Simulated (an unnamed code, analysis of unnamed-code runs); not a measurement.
# A hop of H in Al3GaN4 (Pm), charge 0

Aim: the barrier of one jump in Al3GaN4 (Pm) at charge 0: H transfer from N to Al. The model is a cell of 96 host atoms with 1 H put in; H is the atom that moves.

Calculated with the unnamed code; plane-wave PAW DFT, PBEsol; nudged elastic band between two relaxed defect structures.

### 1. Starting point

The cell holds 97 atoms: 36 Al, 12 Ga, 48 N and 1 H. Cell: a = 10.087 Å, b = 9.390 Å, c = 10.836 Å, α = 90.0°, β = 90.0°, γ = 90.0°. It derives from Al3GaN4 (space group Pm). Nearest the centre at fractional (0.437, 0.500, 0.502): H97 at 0.50 Å, Al66 at 1.12 Å, N78 at 1.53 Å, N23 at 1.54 Å, Al25 at 2.08 Å, Al91 at 2.45 Å, Al75 at 2.45 Å, N48 at 2.66 Å.

The cell's shortest repeat is 9.4 Å.

### 2. Relaxation of the start point, charge 0

The ends come first: from an unrelaxed start the top is counted from too high an energy, and the barrier comes out too low. Small random displacements break the symmetry of the ideal sites, so that the defect can distort if it gains by it. The cell holds an odd number of electrons, so the run is spin-polarised with the moment held at 1 μB.

Contents of q0_M1.start/input.yaml:

```yaml
crystal:
  lattice:
    - [10.08692303, 0.0, 0.00025291]
    - [0.0, 9.39015873, 0.0]
    - [-0.00644803, 0.0, 10.83602103]
  atoms:
    - { symbol: Al, position: [0.25011431, 0.16666667, 0.08366544] }
    - { symbol: Al, position: [0.00045971, 0.16666667, 0.41740264] }
    - { symbol: Al, position: [0.00054365, 0.0, 0.16584605] }
    - { symbol: Ga, position: [0.24970977, 0.0, 0.33310103] }
    - { symbol: "N", position: [0.05558724, 0.0, 0.33316332] }
    - { symbol: "N", position: [0.06122767, 0.16666667, 0.08357752] }
    - { symbol: "N", position: [0.31256197, 0.16666667, 0.4200968] }
    - { symbol: "N", position: [0.31159519, 0.0, 0.16314769] }
    - { symbol: Al, position: [0.25011431, 0.16666667, 0.58366544] }
    - { symbol: Al, position: [0.00045971, 0.16666667, 0.91740264] }
    - { symbol: Al, position: [0.00054365, 0.0, 0.66584605] }
    - { symbol: Ga, position: [0.24970977, 0.0, 0.83310103] }
    - { symbol: "N", position: [0.05558724, 0.0, 0.83316332] }
    - { symbol: "N", position: [0.06122767, 0.16666667, 0.58357752] }
    - { symbol: "N", position: [0.31256197, 0.16666667, 0.9200968] }
    - { symbol: "N", position: [0.31159519, 0.0, 0.66314769] }
    - { symbol: Al, position: [0.25011431, 0.5, 0.08366544] }
    - { symbol: Al, position: [0.00045971, 0.5, 0.41740264] }
    - { symbol: Al, position: [0.00054365, 0.33333333, 0.16584605] }
    - { symbol: Ga, position: [0.24970977, 0.33333333, 0.33310103] }
    - { symbol: "N", position: [0.05558724, 0.33333333, 0.33316332] }
    - { symbol: "N", position: [0.06122767, 0.5, 0.08357752] }
    - { symbol: "N", position: [0.31256197, 0.5, 0.4200968] }
    - { symbol: "N", position: [0.31159519, 0.33333333, 0.16314769] }
    - { symbol: Al, position: [0.25011431, 0.5, 0.58366544] }
    - { symbol: Al, position: [0.00045971, 0.5, 0.91740264] }
    - { symbol: Al, position: [0.00054365, 0.33333333, 0.66584605] }
    - { symbol: Ga, position: [0.24970977, 0.33333333, 0.83310103] }
    - { symbol: "N", position: [0.05558724, 0.33333333, 0.83316332] }
    - { symbol: "N", position: [0.06122767, 0.5, 0.58357752] }
    - { symbol: "N", position: [0.31256197, 0.5, 0.9200968] }
    - { symbol: "N", position: [0.31159519, 0.33333333, 0.66314769] }
    - { symbol: Al, position: [0.25011431, 0.83333333, 0.08366544] }
    - { symbol: Al, position: [0.00045971, 0.83333333, 0.41740264] }
    - { symbol: Al, position: [0.00054365, 0.66666667, 0.16584605] }
    - { symbol: Ga, position: [0.24970977, 0.66666667, 0.33310103] }
    - { symbol: "N", position: [0.05558724, 0.66666667, 0.33316332] }
    - { symbol: "N", position: [0.06122767, 0.83333333, 0.08357752] }
    - { symbol: "N", position: [0.31256197, 0.83333333, 0.4200968] }
    - { symbol: "N", position: [0.31159519, 0.66666667, 0.16314769] }
    - { symbol: Al, position: [0.25011431, 0.83333333, 0.58366544] }
    - { symbol: Al, position: [0.00045971, 0.83333333, 0.91740264] }
    - { symbol: Al, position: [0.00054365, 0.66666667, 0.66584605] }
    - { symbol: Ga, position: [0.24970977, 0.66666667, 0.83310103] }
    - { symbol: "N", position: [0.05558724, 0.66666667, 0.83316332] }
    - { symbol: "N", position: [0.06122767, 0.83333333, 0.58357752] }
    - { symbol: "N", position: [0.31256197, 0.83333333, 0.9200968] }
    - { symbol: "N", position: [0.31159519, 0.66666667, 0.66314769] }
    - { symbol: Al, position: [0.75011431, 0.16666667, 0.08366544] }
    - { symbol: Al, position: [0.50045971, 0.16666667, 0.41740264] }
    - { symbol: Al, position: [0.50054365, 0.0, 0.16584605] }
    - { symbol: Ga, position: [0.74970977, 0.0, 0.33310103] }
    - { symbol: "N", position: [0.55558724, 0.0, 0.33316332] }
    - { symbol: "N", position: [0.56122767, 0.16666667, 0.08357752] }
    - { symbol: "N", position: [0.81256197, 0.16666667, 0.4200968] }
    - { symbol: "N", position: [0.81159519, 0.0, 0.16314769] }
    - { symbol: Al, position: [0.75011431, 0.16666667, 0.58366544] }
    - { symbol: Al, position: [0.50045971, 0.16666667, 0.91740264] }
    - { symbol: Al, position: [0.50054365, 0.0, 0.66584605] }
    - { symbol: Ga, position: [0.74970977, 0.0, 0.83310103] }
    - { symbol: "N", position: [0.55558724, 0.0, 0.83316332] }
    - { symbol: "N", position: [0.56122767, 0.16666667, 0.58357752] }
    - { symbol: "N", position: [0.81256197, 0.16666667, 0.9200968] }
    - { symbol: "N", position: [0.81159519, 0.0, 0.66314769] }
    - { symbol: Al, position: [0.75011431, 0.5, 0.08366544] }
    - { symbol: Al, position: [0.50045971, 0.5, 0.41740264] }
    - { symbol: Al, position: [0.50054365, 0.33333333, 0.16584605] }
    - { symbol: Ga, position: [0.74970977, 0.33333333, 0.33310103] }
    - { symbol: "N", position: [0.55558724, 0.33333333, 0.33316332] }
    - { symbol: "N", position: [0.56122767, 0.5, 0.08357752] }
    - { symbol: "N", position: [0.81256197, 0.5, 0.4200968] }
    - { symbol: "N", position: [0.81159519, 0.33333333, 0.16314769] }
    - { symbol: Al, position: [0.75011431, 0.5, 0.58366544] }
    - { symbol: Al, position: [0.50045971, 0.5, 0.91740264] }
    - { symbol: Al, position: [0.50054365, 0.33333333, 0.66584605] }
    - { symbol: Ga, position: [0.74970977, 0.33333333, 0.83310103] }
    - { symbol: "N", position: [0.55558724, 0.33333333, 0.83316332] }
    - { symbol: "N", position: [0.56122767, 0.5, 0.58357752] }
    - { symbol: "N", position: [0.81256197, 0.5, 0.9200968] }
    - { symbol: "N", position: [0.81159519, 0.33333333, 0.66314769] }
    - { symbol: Al, position: [0.75011431, 0.83333333, 0.08366544] }
    - { symbol: Al, position: [0.50045971, 0.83333333, 0.41740264] }
    - { symbol: Al, position: [0.50054365, 0.66666667, 0.16584605] }
    - { symbol: Ga, position: [0.74970977, 0.66666667, 0.33310103] }
    - { symbol: "N", position: [0.55558724, 0.66666667, 0.33316332] }
    - { symbol: "N", position: [0.56122767, 0.83333333, 0.08357752] }
    - { symbol: "N", position: [0.81256197, 0.83333333, 0.4200968] }
    - { symbol: "N", position: [0.81159519, 0.66666667, 0.16314769] }
    - { symbol: Al, position: [0.75011431, 0.83333333, 0.58366544] }
    - { symbol: Al, position: [0.50045971, 0.83333333, 0.91740264] }
    - { symbol: Al, position: [0.50054365, 0.66666667, 0.66584605] }
    - { symbol: Ga, position: [0.74970977, 0.66666667, 0.83310103] }
    - { symbol: "N", position: [0.55558724, 0.66666667, 0.83316332] }
    - { symbol: "N", position: [0.56122767, 0.83333333, 0.58357752] }
    - { symbol: "N", position: [0.81256197, 0.83333333, 0.9200968] }
    - { symbol: "N", position: [0.81159519, 0.66666667, 0.66314769] }
    - { symbol: H, position: [0.477708, 0.5, 0.528743] }
basis:
  ecutwfc: 420
  xc_grid: 2
hamiltonian:
  xc: pbesol
kpoints:
  mp_grid: { grid: [1, 1, 1], shift: [0.25, 0.25, 0.25] }
magnetization:
  spin_polarized: true
  initial_magnetization: 1
  spin_locking: { lock_magnetization: hard }
scf:
  occupations: { method: fixed }
  max_iter: 120
output:
  forces: true
relax:
  f_tol: 0.02
  max_steps: 70
  random_displacement: { amplitude: 0.03, seed: 1309 }
```

Started as:

```
$ dft run input.yaml --threads 32 --pin off --max-ram 84787MiB --backend cuda --events-out ev --progress --plain --runs-dir out --max-vram 78GiB
```

Numbers of over 12 decimals in the logs are rounded to 6 here.

The program printed:

```text
[... repeated set-up lines and file paths are left out, and long positions are rounded to six places ...]
The last accepted step is kept in <dir> (removed where the run ends without a failure and the disk answers)
Engine: dft, aarch64-unknown-linux-gnu
Pseudopotentials: kind: paw
Pseudopotential: Al, paw, valence charge 3, recommended cutoff 420 eV (normal), Al.paw
Pseudopotential: Ga, paw, valence charge 13, recommended cutoff 420 eV (normal), Ga.paw
Pseudopotential: N, paw, valence charge 5, recommended cutoff 420 eV (normal), N.paw
Pseudopotential: H, paw, valence charge 1, recommended cutoff 420 eV (normal), H.paw
Functional definition: PBEsol
  exchange = pbesol_x
  correlation = pbesol_c
[...]
Crystal: 97 atoms, lattice volume = 1026.364 Å³
Basis set: ecut = 420 eV, 20007 PW (Γ), exchange–correlation on 144×128×150 points (8 copies of the dense FFT grid, shifted against one another)
Bands: 350, of which v1, the nominal top of the filled ones, is band 253 counted from 1 (252 counted from 0)
Symmetry: 1 space group operations
k-points: 1
Non-local potential: Al, projectors of the file, l = 0: 2, l = 1: 2, l = 2: 1
Non-local potential: Ga, projectors of the file, l = 0: 2, l = 1: 2, l = 2: 3, l = 3: 1
Non-local potential: N, projectors of the file, l = 0: 2, l = 1: 2, l = 2: 1
Non-local potential: H, projectors of the file, l = 0: 2, l = 1: 1
PAW form: soft (Blöchl's): semilocal exchange-correlation on the pseudo side does not see the compensation charge
PAW frozen core: Al, regenerated for the run's functional, and the local potential with it (the file was generated under x = pbe(κ = 0.804, μ = 0.219515), c = pbe(β = 0.066725))
PAW frozen core: Ga, regenerated for the run's functional, and the local potential with it (the file was generated under x = pbe(κ = 0.804, μ = 0.219515), c = pbe(β = 0.066725))
PAW frozen core: N, regenerated for the run's functional, and the local potential with it (the file was generated under x = pbe(κ = 0.804, μ = 0.219515), c = pbe(β = 0.066725))
PAW one-centre angular grid: Al, 110 points (default); XC on 64 Gauss nodes
PAW one-centre angular grid: Ga, 590 points (default); XC on 64 Gauss nodes
PAW one-centre angular grid: N, 110 points (default); XC on 64 Gauss nodes
PAW one-centre angular grid: H, 110 points (default); XC on 64 Gauss nodes
Initial density: superposition of atomic densities (chi_scale 0.1, normalization cell, long waves kept (reshape's long-wave potential 0.14 eV rms))
Starting moments: Σ|m| = 1 μB on 97 of 97 sites
Initial wavefunctions: pseudopotential atomic-orbital guess
[...]
Functional: x = pbesol(κ = 0.804, μ = 0.123457), c = pbesol(β = 0.046)
SCF iter   1: F=—  HF=-82150.862665 eV  |F-HF|=—  |Δ(HF+E_count)|=         —  Δρ=6.18e-2 (↑6.13e-2 ↓6.18e-2)  dr2=1.74e2  dr2_m=7.49e-3  M=1.000 μB ∫|m|=1.020 μB  β_m=0.30  ethr=3.10e-3  ⟨swp⟩=5.0  Hψ=2116  notcnv=0  defer=186
preconditioner: auto → Resta (q_TF=auto, 2.424 Å⁻¹)  ε∞=3.7  [insulator: Δε(μ)=0.813 eV  Ē_g=15.855 eV  n_scr=252 (ndim 8)  ℏωp=26.0 eV  f_vac=0.000  ε∞_Penn≈3.7]
spin=Collinear: Resta preconditioning applied to the charge; magnetization (m = ρ↑ − ρ↓) channel mixes plain (no charge-response kernel on spin).
SCF iter   2: F=—  HF=-82111.189431 eV  |F-HF|=—  |Δ(HF+E_count)|=    3.97e1  Δρ=3.26e-2 (↑3.21e-2 ↓3.26e-2)  dr2=4.61e1  dr2_m=5.04e-3  M=1.000 μB ∫|m|=1.020 μB  β_m=0.44  ethr=3.10e-3  ⟨swp⟩=3.0  Hψ=1230  notcnv=0  defer=190
[...]
SCF iter   9: F=-82096.596942 eV  HF=-82096.596943 eV  |F-HF|=3.51e-7  |Δ(HF+E_count)|=   7.88e-6  Δρ=1.31e-5 (↑1.31e-5 ↓1.30e-5)  dr2=7.07e-6  dr2_m=3.41e-8  M=1.000 μB ∫|m|=1.062 μB  ethr=1.98e-9  ⟨swp⟩=3.0  Hψ=2378  notcnv=0
SCF 1 converged in 9 iterations: F = -82096.596942 eV  dr2 = 7.07e-6
  greatest PAW one-centre occupation: 0.996 electrons in one spin orbital (limit 2), on the Ga atom at site 43 (counted from 0), in its partial waves of l = 2
relax step   1: F+E_penalty+E_count = -82096.59694217 eV  Δ(F+E_penalty+E_count) = +0.000e0 eV  max|allowed force component| = 1.220e1 eV/Å  Δτ_max = 0.0000 Å  (9 SCF iters, dr2 threshold 1.00e-5 eV, accepted)
[...]
Starting moments: Σ|m| = 1 μB on 97 of 97 sites; this step starts from the density that it was given
[...]
SCF 2 converged in 5 iterations: F = -82098.542907 eV  dr2 = 5.97e-5
[...]
SCF 3 converged in 6 iterations: F = -82099.850335 eV  dr2 = 5.43e-6
[...]
SCF 4 converged in 5 iterations: F = -82099.946457 eV  dr2 = 2.60e-5
[...]
SCF 5 converged in 5 iterations: F = -82099.984327 eV  dr2 = 2.42e-5
[...]
SCF 6 converged in 4 iterations: F = -82099.991222 eV  dr2 = 7.96e-6
[...]
SCF 7 converged in 4 iterations: F = -82099.991224 eV  dr2 = 2.20e-8
[...]
SCF 8 converged in 6 iterations: F = -82099.991417 eV  dr2 = 9.52e-9
[...]
SCF converged after 6 iterations
[...]
- { symbol: Al, position: [0.249889, 0.833376, 0.583163] }
    - { symbol: Al, position: [0.000788, 0.833728, 0.917505] }
    - { symbol: Al, position: [-0.000971, 0.667761, 0.666045] }
    - { symbol: Ga, position: [0.249171, 0.666564, 0.833332] }
    - { symbol: N, position: [0.054805, 0.666766, 0.832581] }
    - { symbol: N, position: [0.061237, 0.833036, 0.583585] }
    - { symbol: N, position: [0.312771, 0.833139, 0.919954] }
    - { symbol: N, position: [0.313345, 0.665214, 0.662011] }
    - { symbol: Al, position: [0.751132, 0.166243, 0.083362] }
    - { symbol: Al, position: [0.499781, 0.166075, 0.416645] }
    - { symbol: Al, position: [0.500771, 0.000142, 0.165938] }
    - { symbol: Ga, position: [0.750052, -7.923028732595418e-5, 0.332409] }
    - { symbol: N, position: [0.555605, 9.745105992769811e-5, 0.333043] }
    - { symbol: N, position: [0.562316, 0.165922, 0.083459] }
    - { symbol: N, position: [0.812895, 0.166329, 0.419816] }
    - { symbol: N, position: [0.812441, -6.860154664546874e-6, 0.162769] }
    - { symbol: Al, position: [0.751278, 0.165503, 0.582817] }
    - { symbol: Al, position: [0.500163, 0.165271, 0.918810] }
    - { symbol: Al, position: [0.500280, 0.000131, 0.665708] }
    - { symbol: Ga, position: [0.750161, -6.20713786213288e-5, 0.832883] }
    - { symbol: N, position: [0.555494, 0.000141, 0.832543] }
    - { symbol: N, position: [0.562413, 0.165199, 0.582699] }
    - { symbol: N, position: [0.813108, 0.166177, 0.919948] }
    - { symbol: N, position: [0.812508, -6.007026930847248e-6, 0.662812] }
    - { symbol: Al, position: [0.750756, 0.500031, 0.083653] }
    - { symbol: Al, position: [0.501529, 0.500089, 0.402894] }
    - { symbol: Al, position: [0.500610, 0.332203, 0.163407] }
    - { symbol: Ga, position: [0.750975, 0.331683, 0.331590] }
    - { symbol: N, position: [0.556441, 0.331262, 0.330743] }
    - { symbol: N, position: [0.561784, 0.500151, 0.083580] }
    - { symbol: N, position: [0.809604, 0.499934, 0.419651] }
    - { symbol: N, position: [0.812403, 0.333233, 0.162191] }
    - { symbol: Al, position: [0.754509, 0.500099, 0.583176] }
    - { symbol: Al, position: [0.499781, 0.500081, 0.918237] }
    - { symbol: Al, position: [0.501167, 0.321441, 0.671992] }
    - { symbol: Ga, position: [0.750629, 0.332999, 0.834531] }
    - { symbol: N, position: [0.556064, 0.332680, 0.835295] }
    - { symbol: N, position: [0.556259, 0.500153, 0.583676] }
    - { symbol: N, position: [0.812842, 0.499855, 0.920262] }
    - { symbol: N, position: [0.808968, 0.333576, 0.662628] }
    - { symbol: Al, position: [0.751166, 0.833831, 0.083353] }
    - { symbol: Al, position: [0.499758, 0.834116, 0.416647] }
    - { symbol: Al, position: [0.500657, 0.668053, 0.163416] }
    - { symbol: Ga, position: [0.751003, 0.668248, 0.331568] }
    - { symbol: N, position: [0.556450, 0.668949, 0.330752] }
    - { symbol: N, position: [0.562358, 0.834404, 0.083478] }
    - { symbol: N, position: [0.812944, 0.833475, 0.419821] }
    - { symbol: N, position: [0.812417, 0.666751, 0.162179] }
    - { symbol: Al, position: [0.751280, 0.834597, 0.582806] }
    - { symbol: Al, position: [0.500218, 0.834961, 0.918821] }
    - { symbol: Al, position: [0.501169, 0.678946, 0.672089] }
    - { symbol: Ga, position: [0.750665, 0.666802, 0.834541] }
    - { symbol: N, position: [0.556101, 0.667548, 0.835353] }
    - { symbol: N, position: [0.562403, 0.835104, 0.582702] }
    - { symbol: N, position: [0.813100, 0.833585, 0.919926] }
    - { symbol: N, position: [0.809045, 0.666466, 0.662636] }
    - { symbol: H, position: [0.452306, 0.500947, 0.578501] }
```

The job ended after 8.4 s (1 × NVIDIA GB200 with 32 threads of Arm Neoverse V2, shared host; peak memory 1.5 GiB; 35 s of CPU time).

The steps of the relaxation:

| step | energy less that of the first step (eV) | largest force component (eV/Å) |
| --- | --- | --- |
| 1 | 0.0000 | 12.1988 |
| 2 | -1.9460 | 6.7943 |
| 3 | -3.2534 | 1.0793 |
| 4 | -3.3495 | 0.9584 |
| 5 | -3.3874 | 0.4892 |
| 6 | -3.3943 | 0.0450 |
| 7 | -3.3943 | 0.0459 |
| 8 | -3.3945 | 0.0062 |

The atoms that moved most (Å, from the sites as typed, ahead of the random displacement, the mean shift of all atoms taken out):

| atom | dx | dy | dz | length |
| --- | --- | --- | --- | --- |
| H97 | -0.255 | 0.008 | 0.537 | 0.594 |
| Al66 | 0.013 | 0.000 | -0.160 | 0.160 |
| Al91 | 0.008 | 0.115 | 0.065 | 0.132 |
| Al75 | 0.008 | -0.112 | 0.064 | 0.129 |
| Al25 | -0.065 | -0.001 | -0.004 | 0.065 |
| N78 | -0.048 | 0.001 | -0.001 | 0.048 |
| Al73 | 0.046 | 0.000 | -0.008 | 0.047 |
| N85 | 0.010 | 0.021 | -0.029 | 0.037 |

Neighbours of H97 at the end:

| atom | distance (Å) |
| --- | --- |
| N78 | 1.050 |
| Al66 | 1.967 |
| Al91 | 2.016 |
| Al75 | 2.027 |
| Al25 | 2.107 |
| N23 | 2.191 |
| N48 | 2.273 |
| N32 | 2.286 |

Numbers from this step:

- free energy: -82099.9914 eV
- total moment: 1 μB
- integral of the absolute spin density: 1.032 μB
- spin contamination: 1.36e-4
- r.m.s. move of the farther half of the atoms: 0.009340 Å
- largest move from the ideal geometry of this structure, a common shift of the far atoms taken out: 0.6000 Å

The relaxation gained 3.394 eV and ended with a largest force component of 0.0062 eV/Å.

[end of part 1 of 5]

[Logs are printed without paths, hosts, clocks, repeated set-up lines and the standing remarks that a program may print on its own settings, such as how far it seeks lower states.]

[Hosts, paths, dates, database ids (printed as entryN), source tags and the programs' standing remarks are cut or masked in the printed files.]
